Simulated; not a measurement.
# Stack of 2H-MoS2 under 2H-MoSSe, shifted by two thirds of the diagonal in a perpendicular field, part 3 of 3

What dipole does a perpendicular field induce in the stack of 2H-MoS2 under 2H-MoSSe, shifted by two thirds of the diagonal, and does the gap follow? A positive field points along +c.

Plane-wave DFT, PBE-D3(BJ), built-in PAW.

So far, gap along the path (eV): step 3 (single point, field 0, start network) 0.906; step 4 (field 0.1 V/Å) 0.844.

### Step 5. Atoms held, field -0.1 V/Å

Contents of input.yaml:

```yaml
crystal:
  lattice:
    - [3.1842437167, 0.0, 0.0]
    - [-1.5921218584, 2.7576359505, 0.0]
    - [0.0, 0.0, 27.3630577488]
  atoms:
    - { symbol: S, position: [0.3333333333, 0.6666666667, 0.3289106094] }
    - { symbol: Mo, position: [0.0, 0.0, 0.3857899355] }
    - { symbol: S, position: [0.3333333333, 0.6666666667, 0.4426325103] }
    - { symbol: Se, position: [0.0, 0.0, 0.5518492577] }
    - { symbol: Mo, position: [0.6666666667, 0.3333333333, 0.6146306693] }
    - { symbol: S, position: [0.0, 0.0, 0.6710893906] }
kpoints:
  mp_grid: { grid: [18, 18, 1] }
  band_path:
    path: [[0, 0, 0], [0.5, 0, 0], [0.33333333, 0.33333333, 0], [0, 0, 0]]
    npoints: 16
hamiltonian:
  xc: pbe
  dispersion: d3bj
scf:
  occupations: { method: fermi_dirac, width: 0.02585 }
  convergence: { dr2_threshold: 1.0e-10 }
efield:
  axis: 3
  dipole_correction: true
  ramp_position: 0.9543
  ramp_width: 0.0914
  amplitude: -0.1
output:
  write_potential: true
  write_density: true
  volumetric_format: npy
```

Launch:

```sh
$ dft run input.yaml --threads 2 --pin off --max-ram 3072MiB --backend cpu --events-out ev --progress --plain --runs-dir out
```

Numbers of over 12 decimals in the logs are rounded to 6 here.

The log of the run:

```text
[...]
Crystal: 6 atoms, lattice volume = 240.275 Å³
Basis set: ecut = 420 eV, 4723 PW (Γ)
Bands: 38, of which v1, the nominal top of the filled ones, is band 31 counted from 1 (30 counted from 0)
Symmetry: 6 space group operations
[...]
k-points: 37 of 324 (time reversal used)
[...]
k-point 0: bands = [... 27 lower, 0.9402, 0.9402, 1.5275, 2.0860, 4.1527, 4.1527, 4.4126, 4.4126, ... 3 higher]
  k-point 1: bands = [... 27 lower, 0.8723, 0.9719, 1.5443, 2.0377, 4.0921, 4.2332, 4.3025, 4.3613, ... 3 higher]
  k-point 2: bands = [... 27 lower, 0.7062, 0.9921, 1.5209, 1.8869, 3.9891, 4.0536, 4.2101, 4.4582, ... 3 higher]
  k-point 36: bands = [... 27 lower, -0.7500, -0.1969, 1.3805, 2.0314, 3.0505, 3.7941, 4.4568, 4.5984, ... 3 higher]
[key lines of the parts left out:]
SCF converged after 15 iterations
Free energy (F): -18094.522731 eV
Fermi energy:    2.569172 eV
Dipole field:    D = -0.064330 V/Å  (p = -0.085420 e·Å, saw-weighted, corrected)
```

Run time: 64 s. Hardware: 2 threads of Intel Xeon at 2.50GHz (Skylake/Cascade Lake), shared host; peak memory 0.7 GiB.

The dipole is -0.0854 e·Å, -0.0512 e·Å from its value without field, and the gap 0.964 eV.

### Step 6. Response, atoms held

This step: plane-wave DFT, PBE-D3(BJ), built-in PAW; response to a field along the normal, atoms held.

The dipoles give the slope, and the difference of two potentials shows where the field is screened.

Numbers from this step:

| Quantity | Value |
| --- | --- |
| equivalent conductor thickness p/(ε₀AE) | 10.56 Å |
| distance between the outer atoms | 9.363 Å |

The dipole of the cell by applied field:

```
applied field (V/Å)  dipole of the cell (e·Å)
            -0.1000                   -0.0854
             0.0000                   -0.0342
             0.1000                    0.0171
```

Local field over the applied field, running mean. From the potentials at -0.1 and 0.1 V/Å; running mean over 2.8 Å. Local field over applied field against z:

```
z (Å)  local field over applied field
  4.5                           0.999
  5.0                           0.996
  5.5                           0.988
  6.0                           0.965
  6.5                           0.910
  7.0                           0.803
  7.5                           0.656
  8.0                           0.495
  8.5                           0.334
  9.0                           0.196
  9.5                           0.102
 10.0                          0.0554
 10.5                          0.0382
 11.0                          0.0451
 11.5                          0.0709
 12.0                           0.119
 12.5                           0.178
 13.0                           0.220
 13.5                           0.234
 14.0                           0.224
 14.5                           0.184
 15.0                           0.123
 15.5                          0.0722
 16.0                          0.0449
 16.5                          0.0328
 17.0                          0.0389
 17.5                          0.0652
 18.0                           0.122
 18.5                           0.229
 19.0                           0.376
 19.5                           0.540
 20.0                           0.698
 20.5                           0.837
 21.0                           0.929
 21.5                           0.973
 22.0                           0.991
 22.5                           0.997
 23.0                           0.999
```

Electrons, planar mean, per unit field. Table of induced electron density by z:

z (Å), induced electron density (e/Å³ per V/Å) and a bar from the least value:
```
      4.5    0.00000 ###############
      5.0    0.00001 ###############
      5.5    0.00004 ###############
      6.0    0.00013 ###############
      6.5    0.00037 ################
      7.0    0.00099 ###################
      7.5    0.00231 ########################
      8.0    0.00362 ##############################
      8.5    0.00205 #######################
      9.0    0.00096 ###################
      9.5    0.00038 ################
     10.0   -0.00043 #############
     10.5    0.00012 ###############
     11.0    0.00023 ################
     11.5   -0.00010 ##############
     12.0   -0.00068 ############
     12.5   -0.00112 ##########
     13.0   -0.00188 #######
     13.5   -0.00016 ##############
     14.0    0.00171 ######################
     14.5    0.00130 ####################
     15.0    0.00076 ##################
     15.5    0.00049 #################
     16.0   -0.00052 ############
     16.5   -0.00021 ##############
     17.0    0.00018 ###############
     17.5    0.00035 ################
     18.0   -0.00073 ###########
     18.5   -0.00088 ###########
     19.0   -0.00279 ###
     19.5   -0.00342 
     20.0   -0.00187 #######
     20.5   -0.00076 ###########
     21.0   -0.00028 #############
     21.5   -0.00010 ##############
     22.0   -0.00003 ##############
     22.5   -0.00001 ###############
     23.0    0.00000 ###############
```

The smaller of the gaps on the path and on the k-mesh, counted as 0 under 0.03 eV. Gap against applied field:

```
applied field (V/Å)  gap (eV)
            -0.1000     0.964
             0.0000     0.906
             0.1000     0.845
```

By hand: between -0.1 and 0.1 V/Å the dipole changes by 0.1025 e·Å, a slope of 0.5124 e·Å²/V. A perfect conductor of thickness t has p = ε₀AEt, so t = 180.95 × 0.5124 / 8.781 = 10.56 Å (e/ε₀ = 180.95 V·Å, A in Å²).

The induced dipole is that of a conductor 10.56 Å thick.

### Step 7. Summary of results

| Property | Result |
| --- | --- |
| gap without field | 0.906 eV |
| ionisation energy, upper face | 5.92 eV |
| electron affinity, upper face | 5.02 eV |
| step between the vacuum levels | 0.705 eV |
| equivalent conductor thickness, atoms held | 10.6 Å |

What this shows: The induced dipole equals that of a perfect conductor 10.56 Å thick, while the outer atoms lie 9.36 Å apart; an out-of-plane ε follows only once a thickness t is chosen, by 1 − 1/ε = 10.56 Å / t. The two faces differ: the vacuum level above lies 0.70 eV higher than the one below. The gap goes from 0.91 eV to 0.96 eV at -0.1 V/Å. With the field reversed the gap is 0.84 eV at 0.1 V/Å. Semilocal functionals give gaps that are too small, and excitons are not included. Spin-orbit coupling is left out, which matters for the bands of elements this heavy.

[Logs are printed without paths, hosts, clocks, repeated set-up lines and the standing remarks that a program may print on its own settings, such as how far it seeks lower states.]

[Hosts, paths, dates, database ids (printed as entryN), source tags and the programs' standing remarks are cut or masked in the printed files.]

[Maps of the electrostatic potential energy from the program leave out the sawtooth potential of an applied field or a dipole correction, so their vacuum need not be flat; planar profiles and work functions include it.]
